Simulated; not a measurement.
# CuN3 (built on the sites of a database entry of Sb3Au): phonon inputs changed

Wanted: the effect of changed and faulty phonon settings on CuN3 (built on the sites of a database entry of Sb3Au).

Calculated with an electronic-structure code; DFT LDA, scalar-relativistic, plane waves, PAW.

The structure was built from a prototype and need not be the compound's stable phase.

### Step 1. Starting point

Symmetry: Im-3m, No. 229, cubic system. The conventional cell has a = 3.898 Å, b = 3.898 Å, c = 3.898 Å, α = 90.00°, β = 90.00°, γ = 90.00°. Nearest to N lie 2 Cu at 1.95 Å and 4 N at 1.95 Å. Nearest to Cu lie 6 N at 1.95 Å. Farther neighbours and most contacts between anions are not listed.

### Step 2. Linear response at the zone centre

The cell comes from relaxations at this level that are not shown. The zone centre comes first: it holds the modes that light can see, as far as symmetry allows. No field response is asked, since the mesh shows no gap.

The input, input.yaml:

```yaml
crystal:
  lattice:
    - [-1.9490171051, 1.9490171051, 1.9490171051]
    - [1.9490171051, -1.9490171051, 1.9490171051]
    - [1.9490171051, 1.9490171051, -1.9490171051]
  atoms:
    - { symbol: "N", position: [0.0, 0.5, 0.5] }
    - { symbol: "N", position: [0.5, 0.0, 0.5] }
    - { symbol: "N", position: [0.5, 0.5, 0.0] }
    - { symbol: Cu, position: [0.0, 0.0, 0.0] }
kpoints:
  mp_grid: { grid: [16, 16, 16] }
hamiltonian:
  xc: lda
scf:
  occupations: { method: methfessel_paxton, width: 0.2 }
output:
  eigenvalues: true
phonons:
  method: dfpt
```

Started as:

```sh
dft run input.yaml --threads 8 --pin off --max-ram 14336MiB --backend cpu --events-out ev --progress --plain --runs-dir out
```

Numbers of over 12 decimals in the logs are rounded to 6 here.

The program printed:

```text
zone centre: on kpoints.mp_grid the ground state, and the responses unless they are solved on pairs of k-points, stand on 621 of the mesh's 4096 k-points, reduced under 8 symmetry operations, with k and −k counted as one. Each operation leaves every solved displacement unchanged or reverses it
Engine: dft, x86_64-unknown-linux-gnu
Pseudopotentials: kind: paw
Pseudopotential: N, paw, valence charge 5, recommended cutoff 420 eV (normal), N.paw
Pseudopotential: Cu, paw, valence charge 19, recommended cutoff 420 eV (normal), Cu.paw
Functional definition: SPW92
  exchange = slater_x
  correlation = pw_c
Crystal: 4 atoms, lattice volume = 29.615 Å³
Basis set: ecut = 420 eV, 603 PW (Γ), exchange–correlation on 48×48×48 points (8 copies of the dense FFT grid, shifted against one another)
Bands: 21, of which v1, the nominal top of the filled ones, is band 17 counted from 1 (16 counted from 0)
Symmetry: 48 space group operations
k-points: 621 of 4096 (irreducible under 8 space group operations)
Non-local potential: N, projectors of the file, l = 0: 2, l = 1: 2, l = 2: 1
Non-local potential: Cu, projectors of the file, l = 0: 3, l = 1: 2, l = 2: 3, l = 3: 1
PAW form: soft (Blöchl's): semilocal exchange-correlation on the pseudo side does not see the compensation charge
PAW frozen core: N, regenerated for the run's functional, and the local potential with it (the file was generated under x = pbe(κ = 0.804, μ = 0.219515), c = pbe(β = 0.066725))
PAW frozen core: Cu, regenerated for the run's functional, and the local potential with it (the file was generated under x = pbe(κ = 0.804, μ = 0.219515), c = pbe(β = 0.066725))
PAW one-centre angular grid: N, 110 points (default); XC on 64 Gauss nodes
PAW one-centre angular grid: Cu, 590 points (default); XC on 64 Gauss nodes
Initial density: superposition of atomic densities (neutral atoms: chi_scale 0, normalization atom), corrected by the library's trained network
Initial wavefunctions: pseudopotential atomic-orbital guess
Functional: x = slater, c = lda
SCF iter   1: F=—  HF=-7669.380858 eV  |F-HF|=—  |Δ(HF+E_count)|=         —  Δρ=2.99e-2  dr2=1.19e-1  ethr=1.77e-3  ⟨swp⟩=4.4  Hψ=47628  notcnv=0
preconditioner: auto → Kerker (q_TF=auto, 2.792 Å⁻¹)  [metal: Δε(μ)=0.018 eV  Ē_g=9.227 eV  σ=0.200 eV  W_gap=0.08  n_scr=12 (ndim 8)  ℏωp=34.8 eV  f_vac=0.000  D(μ)=1.60/eV (n_scr^D=12)]
SCF iter   2: F=—  HF=-7669.353853 eV  |F-HF|=—  |Δ(HF+E_count)|=   2.70e-2  S|Δr|=    0.00e0  Δρ=8.20e-3  dr2=9.99e-3  ethr=3.51e-4  ⟨swp⟩=2.2  Hψ=25051  notcnv=0  defer=2
SCF iter   3: F=—  HF=-7669.351546 eV  |F-HF|=—  |Δ(HF+E_count)|=   2.31e-3  S|Δr|=    0.00e0  Δρ=4.84e-3  dr2=3.41e-3  ethr=2.94e-5  ⟨swp⟩=1.0  Hψ=13039  notcnv=0  defer=2
SCF iter   4: F=—  HF=-7669.350389 eV  |F-HF|=—  |Δ(HF+E_count)|=   1.16e-3  S|Δr|=    0.00e0  Δρ=5.92e-4  dr2=5.95e-5  ethr=1.00e-5  ⟨swp⟩=2.2  Hψ=19926  notcnv=0  defer=2
SCF iter   5: F=—  HF=-7669.350443 eV  |F-HF|=—  |Δ(HF+E_count)|=   5.34e-5  S|Δr|=    0.00e0  Δρ=2.91e-4  dr2=1.65e-5  ethr=1.75e-7  ⟨swp⟩=2.2  Hψ=20591  notcnv=0  defer=2
SCF iter   6: F=—  HF=-7669.350440 eV  |F-HF|=—  |Δ(HF+E_count)|=   2.23e-6  S|Δr|=    0.00e0  Δρ=7.24e-5  dr2=8.49e-7  ethr=4.84e-8  ⟨swp⟩=2.2  Hψ=21414  notcnv=0  defer=2
SCF iter   7: F=—  HF=-7669.350441 eV  |F-HF|=—  |Δ(HF+E_count)|=   4.18e-7  S|Δr|=    0.00e0  Δρ=1.00e-5  dr2=2.26e-8  ethr=2.50e-9  ⟨swp⟩=2.0  Hψ=22723  notcnv=0  defer=2
SCF iter   8: F=—  HF=-7669.350441 eV  |F-HF|=—  |Δ(HF+E_count)|=  2.68e-10  S|Δr|=    0.00e0  Δρ=1.88e-6  dr2=4.34e-10  ethr=6.65e-11  ⟨swp⟩=2.6  Hψ=23960  notcnv=0  defer=2
SCF iter   9: F=-7669.350441 eV  HF=-7669.350441 eV  |F-HF|=9.09e-13  |Δ(HF+E_count)|=  6.37e-11  S|Δr|=    0.00e0  Δρ=2.23e-7  dr2=6.00e-12  ethr=1.00e-12  ⟨swp⟩=4.2  Hψ=64955  notcnv=0
SCF 1 converged in 9 iterations: F = -7669.350441 eV  dr2 = 6.00e-12
  greatest PAW one-centre occupation: 1.000 electrons in one spin orbital (limit 2), on the Cu atom at site 3 (counted from 0), in its partial waves of l = 0
DFPT response loops at Γ: preconditioner auto → Kerker (q_TF=auto, 2.792 Å⁻¹) (partly filled bands, converged f_vac=0.000); β = 1.00, the filter's whole step (`scf.mixing.beta` (0.50) is not read by the response loops under this deck's `scf.mixing.preconditioner`; to damp them name `kerker` or `kerker_dos`, under which they read `scf.mixing.beta`, and type it under 1.00, their step now; both keys bind the ground state too); Broyden in place of MSR1
SCF converged after 9 iterations
Stability not checked: this state was not tested for a lower state beside it, because cold or Methfessel-Paxton smearing, or corrected tetrahedra, fill the levels in a way that the test cannot read (fill_not_monotonic; see scf.lower_state_search)
Free energy (F): -7669.350441 eV
Harris-Foulkes:  -7669.350441 eV  (|F-HF|=9.09e-13)
Internal energy: -7669.352374 eV  (E = F + TS)
E sigma→0 (E₀):  -7669.350924 eV
Entropy (-TS):   0.001933 eV (0.483 meV/atom)
Fermi energy:    13.532853 eV
Step filling:    the computed levels leave a gap of 0.0000 eV = 0.0 smearing widths at the electron count; against every level under it full and every level over it empty, smearing changes F+E_penalty+E_count by +0.678 meV and its σ→0 estimate by +0.194 meV
--- Per-component energies (eV) ---
  E_band       = -361.905468
  E_kinetic    = 671.675867
  E_local      = -4945.697957  (includes V_loc(G=0)·N_el)
  E_nonlocal   = 529.215317
  E_hartree    = 2105.297302
  E_xc         = -265.432884
  E_vxc        = -340.739078  (∫ρ·V_xc dr)
  E_paw        = -1932.138035  (= ΣΔE_a)
  E_vpaw       = -486.954914  (= ΣTr[D̂ρ^β])
  E_aug_tail   = 0.000605  (compensation charges beyond the density's cutoff)
  E_ewald      = -3832.962380
  E_core_change = 0.689792  (= ΣΔE_core)
  E_smearing   = 0.001933  (= −TS)
  E_closure    = -0.000000  (closes the sum)
  Σ components = -7669.350441   (vs F -7669.350441, Δ=0.00e0)
--- Band table (eV; the first three rows and the last of 621) ---
  k-point 0: bands = [... 13 lower, 10.4793, 10.4793, 10.4793, 10.8527, 10.8527, 18.4344, 18.4344, 18.4344]
  k-point 1: bands = [... 13 lower, 9.9060, 10.1071, 10.4674, 11.1187, 11.4823, 18.3097, 18.3200, 18.4380]
  k-point 2: bands = [... 13 lower, 9.7181, 9.7990, 10.4292, 11.4045, 12.3033, 17.9456, 17.9901, 18.4475]
  k-point 620: bands = [... 13 lower, 10.6203, 10.6203, 12.2639, 12.2639, 12.2639, 18.7322, 18.7322, 18.7322]
--- Phonons (Γ-DFPT): 3 representative perturbations + reference, on 621 of 4096 k-points (Σ response iterations 9) ---
  k mesh reduced under 8 symmetry operations, with k and −k counted as one. Each operation leaves every solved displacement unchanged or reverses it
  ASR residual: 7.948e-5 → 0.000e0 eV/Å²; symmetrization residual: 9.647e-7 eV/Å²
  ASR residual per site (eV/Å²): 5.62e-5 5.62e-5 5.62e-5 7.95e-5
  Γ frequencies (cm⁻¹): -1166.60 -1166.60 -1166.60 0.00 0.00 0.00 398.99 398.99 398.99 635.88 635.88 635.88
  non-analytic LO–TO correction: not included (Born effective charges unavailable; polar crystals: no LO–TO splitting at Γ)
```

Elapsed: 23 s, on 8 threads of Intel Xeon Platinum 8259CL at 2.50GHz (Skylake/Cascade Lake), shared host; peak memory 1.5 GiB.

This step gave:

```yaml
volume_per_atom: 7.404 Å³
gap_on_the_k_mesh: 0 eV
sum_rule_residual_before_enforcement: 7.95e-5 eV/Å²
point_group: m-3m
highest_optical_mode_at_the_zone_centre_no_lo_to_term: 635.9 cm⁻¹
lowest_optical_zone_centre_mode: -1167 cm⁻¹
```

Patterns of degenerate modes are one choice out of their space. The modes at Γ (shares of kinetic energy by element, %) (negative means imaginary):

| mode | frequency (cm⁻¹) | symmetry | N % | Cu % |
| --- | --- | --- | --- | --- |
| 1 | -1166.6 | T2u | 100 | 0 |
| 2 | -1166.6 | T2u | 100 | 0 |
| 3 | -1166.6 | T2u | 100 | 0 |
| 4 | 0.0 | acoustic | 40 | 60 |
| 5 | 0.0 | acoustic | 40 | 60 |
| 6 | 0.0 | acoustic | 40 | 60 |
| 7 | 399.0 | T1u | 67 | 33 |
| 8 | 399.0 | T1u | 67 | 33 |
| 9 | 399.0 | T1u | 67 | 33 |
| 10 | 635.9 | T1u | 93 | 7 |
| 11 | 635.9 | T1u | 93 | 7 |
| 12 | 635.9 | T1u | 93 | 7 |

Displacements in mode 1 (-1166.6 cm⁻¹), the largest set to 1:
```
N1   0.00  1.00  0.37
N2   0.80  0.00 -0.37
N3  -0.80 -1.00  0.00
Cu4  0.00  0.00  0.00
```

Displacements in mode 11 (635.9 cm⁻¹), the largest set to 1:
```
N1   0.00 -0.19  0.00
N2   0.00  1.00  0.00
N3   0.00 -0.19 -0.02
Cu4  0.00 -0.13  0.00
```

Before it was imposed, the acoustic sum rule was missed by 7.9e-5 eV/Å². Small misses are needed for a sound result but don't prove that mesh and cutoff are converged. The lowest optical mode is imaginary, 1166.6i cm⁻¹, so the energy falls along it.

### Step 3. Phonons on a q mesh

Stability and thermal properties need the whole zone. Linear response on a 4×4×4 q mesh gives force constants as far as a supercell of that size would.

Changes to input.yaml since step 2:

```diff
@@ -20 +20,8 @@
   method: dfpt
+  qmesh: [4, 4, 4]
+  temperatures: { t_max: 1000, t_step: 50 }
+  qpath:
+    path:
+      - [[0.0, 0.0, 0.0], [0.5, -0.5, 0.5], [0.0, 0.0, 0.5], [0.0, 0.0, 0.0], [0.25, 0.25, 0.25], [0.5, -0.5, 0.5]]
+      - [[0.25, 0.25, 0.25], [0.0, 0.0, 0.5]]
+    npoints: 10
```

The program printed:

```text
[...]
Crystal: 4 atoms, lattice volume = 29.615 Å³
Basis set: ecut = 420 eV, 603 PW (Γ), exchange–correlation on 48×48×48 points (8 copies of the dense FFT grid, shifted against one another)
Bands: 21, of which v1, the nominal top of the filled ones, is band 17 counted from 1 (16 counted from 0)
Symmetry: 48 space group operations
k-points: 145 of 4096
[...]
SCF iter   1: F=—  HF=-7669.380858 eV  |F-HF|=—  |Δ(HF+E_count)|=         —  Δρ=2.99e-2  dr2=1.19e-1  ethr=1.77e-3  ⟨swp⟩=4.4  Hψ=11130  notcnv=0
[...]
SCF iter   9: F=-7669.350441 eV  HF=-7669.350441 eV  |F-HF|=0.00e0  |Δ(HF+E_count)|=  6.00e-11  S|Δr|=    0.00e0  Δρ=2.23e-7  dr2=5.98e-12  ethr=1.00e-12  ⟨swp⟩=4.2  Hψ=15099  notcnv=0
SCF 1 converged in 9 iterations: F = -7669.350441 eV  dr2 = 5.98e-12
[...]
iter 1 solved again at ethr=2.48e-8 eV; its pass at ethr=3.10e-3 eV (dr2=8.42e-6 eV) is discarded
SCF iter   1: F=—  HF=-7669.350441 eV  |F-HF|=—  |Δ(HF+E_count)|=         —  Δρ=4.80e-7  dr2=4.08e-11  ethr=2.48e-8  ⟨swp⟩=3.0  Hψ=20304  notcnv=0
eigensolver tolerance schedule: the retry pair's looser diagonalisation over-reported the residual by 206281.00 of it (diagonalisation noise at an unbounded share of the residual, at the tolerance the schedule requests for it); recorded, not acted on — ethr = c·dr2/N_el stays at c = 1.0e-1
[...]
SCF iter   2: F=—  HF=-7669.350441 eV  |F-HF|=—  |Δ(HF+E_count)|=   9.66e-8  S|Δr|=    0.00e0  Δρ=2.95e-7  dr2=1.47e-11  ethr=1.00e-12  ⟨swp⟩=3.0  Hψ=7050  notcnv=0
SCF iter   3: F=-7669.350441 eV  HF=-7669.350441 eV  |F-HF|=5.46e-12  |Δ(HF+E_count)|=  5.46e-12  S|Δr|=    0.00e0  Δρ=2.11e-7  dr2=7.85e-12  ethr=1.00e-12  ⟨swp⟩=2.5  Hψ=6918  notcnv=0
SCF 2 converged in 3 iterations: F = -7669.350441 eV  dr2 = 7.85e-12
phonons: the bands overlap, so this run is a metal and interpolates without the dipole-dipole term. If the crystal is really an insulator or semiconductor, its LO-TO splitting is missing
NSCF: frozen V_eff on 145 k-points
[...]
DFPT response loops at q = (0, 0, 0) (fractional): preconditioner auto → Kerker (q_TF=auto, 2.792 Å⁻¹) (partly filled bands, converged f_vac=0.000); β = 1.00, the filter's whole step (`scf.mixing.beta` (0.50) is not read by the response loops under this deck's `scf.mixing.preconditioner`; to damp them name `kerker` or `kerker_dos`, under which they read `scf.mixing.beta`, and type it under 1.00, their step now; both keys bind the ground state too); Broyden in place of MSR1
[...]
SCF converged after 9 iterations
[...]
Free energy (F): -7669.350441 eV
[...]
Internal energy: -7669.352374 eV  (E = F + TS)
E sigma→0 (E₀):  -7669.350924 eV
Entropy (-TS):   0.001933 eV (0.483 meV/atom)
Fermi energy:    13.532853 eV
[...]
--- Band table (eV; the first three rows and the last of 145) ---
  k-point 0: bands = [... 13 lower, 10.4793, 10.4793, 10.4793, 10.8527, 10.8527, 18.4344, 18.4344, 18.4344]
  k-point 1: bands = [... 13 lower, 9.9060, 10.1071, 10.4674, 11.1187, 11.4823, 18.3097, 18.3200, 18.4380]
  k-point 2: bands = [... 13 lower, 9.7181, 9.7990, 10.4292, 11.4045, 12.3033, 17.9456, 17.9901, 18.4475]
  k-point 144: bands = [... 13 lower, 10.6203, 10.6203, 12.2639, 12.2639, 12.2639, 18.7322, 18.7322, 18.7322]
--- Phonons (Γ-DFPT): 3 representative perturbations + reference (Σ response iterations 9) ---
  ASR residual: 7.989e-5 → 0.000e0 eV/Å²; symmetrization residual: 1.274e-6 eV/Å²
  ASR residual per site (eV/Å²): 5.57e-5 5.57e-5 5.57e-5 7.99e-5
[...]
--- Phonons (arbitrary-q DFPT): 8 irreducible q on the 4×4×4 mesh ---
  q = [0.0000, 0.0000, 0.0000] (star 1, of the zone-centre solve; hermiticity 6.62e-8, symmetrization 5.05e-14): -1166.60 -1166.60 -1166.60 -0.00 0.00 0.00 398.99 398.99 398.99 635.88 635.88 635.88
  q = [0.0000, 0.0000, 0.2500] (star 12, 7 solved perturbations in 13200 linear systems a pass and spin channel, the states on 2176 of 4096 k-point pairs; hermiticity 1.34e-7, symmetrization 1.59e-13): -1100.62 -514.07 -507.66 141.39 143.90 238.16 375.75 378.46 384.35 514.14 601.71 634.20
[...]
sum rule: each row above includes the acoustic sum rule's correction from the zone centre's row sums; it moved no ω² by more than (1.04 cm⁻¹)²
  mesh force constants: q→R imaginary residual 3.06e-18; ASR residual 7.989e-5 → 0.000e0 eV/Å²; symmetrization residual 2.132e-14 eV/Å²
  interpolated dispersion: 62 rows × 12 modes
  density of states and harmonic sums: on the 24×24×24 q-mesh, interpolated from the force constants of a 4×4×4 supercell (no non-analytic term)
  largest difference from the sums on the solved wave vectors: F 4.51e-2 eV, S 6.64e-5 and C_V 2.13e-5 eV/K
  zero-point energy: 0.221642 eV/cell   skipped modes (ω ≤ 0): 863, of them read as no rigid motion or as one in doubt: 860 (2.049e0 modes/cell left out, lowest -1166.60 cm⁻¹)   left out of the sums: 1.71e-1 of the cell's modes: C_V's classical limit lies that fraction below 3 k_B per atom; for a crystal, a wire or a layer, F and S can be off by more, and a phonons.interpolated_qmesh denser along its periods is the remedy for the sampling
```

Run time: 12 min. Hardware: 8 threads; peak memory 6.7 GiB.

This step gave:

```
sum-rule residual before enforcement                    : 7.99e-5 eV/Å²
lowest frequency on the path                            : -1167 cm⁻¹
highest frequency on the path or at a solved wavevector : 645.4 cm⁻¹
lowest mode on the q mesh (acoustic modes at Γ apart)   : -1167 cm⁻¹
```

Frequencies (cm⁻¹) solved at each irreducible wavevector; negative means imaginary. Frequencies by wavevector, by row:

| q in reciprocal lattice units | star | mode 1 | mode 2 | mode 3 | mode 4 | mode 10 | mode 11 | mode 12 |
| --- | --- | --- | --- | --- | --- | --- | --- | --- |
| 0 0 0 | 1 | -1167 | -1167 | -1167 | 0 | 635.9 | 635.9 | 635.9 |
| 0 0 0.25 | 12 | -1101 | -514.1 | -507.7 | 141.4 | 514.1 | 601.7 | 634.2 |
| 0 0 -0.5 | 6 | -1072 | 167.8 | 195.8 | 233.8 | 416.3 | 556.9 | 632.3 |
| 0 0.25 0.25 | 24 | -519.8 | -515.1 | 183.3 | 193.5 | 439.1 | 512.1 | 639.5 |
| 0.25 0.25 0.25 | 2 | 200.4 | 200.4 | 200.4 | 207.1 | 402.4 | 402.4 | 634.1 |
| 0.25 0.25 -0.25 | 6 | -1115 | -1115 | 180 | 180 | 469.5 | 630.5 | 630.5 |
| 0.25 -0.5 -0.5 | 12 | -1083 | -519.9 | -507.4 | 224.8 | 508.4 | 586.6 | 630 |
| -0.5 -0.5 -0.5 | 1 | -1080 | -1080 | -1080 | 215 | 629.6 | 629.6 | 629.6 |

Symmetry leaves 8 wavevectors to solve. The lowest mode among them, the acoustic zeros apart, lies at Γ and is imaginary, 1166.6i cm⁻¹, so the energy falls along it.

[end of part 1 of 2]

[Logs are printed without paths, hosts, clocks, repeated set-up lines and the standing remarks that a program may print on its own settings, such as how far it seeks lower states.]

[Hosts, paths, dates, database ids (printed as entryN), source tags and the programs' standing remarks are cut or masked in the printed files.]
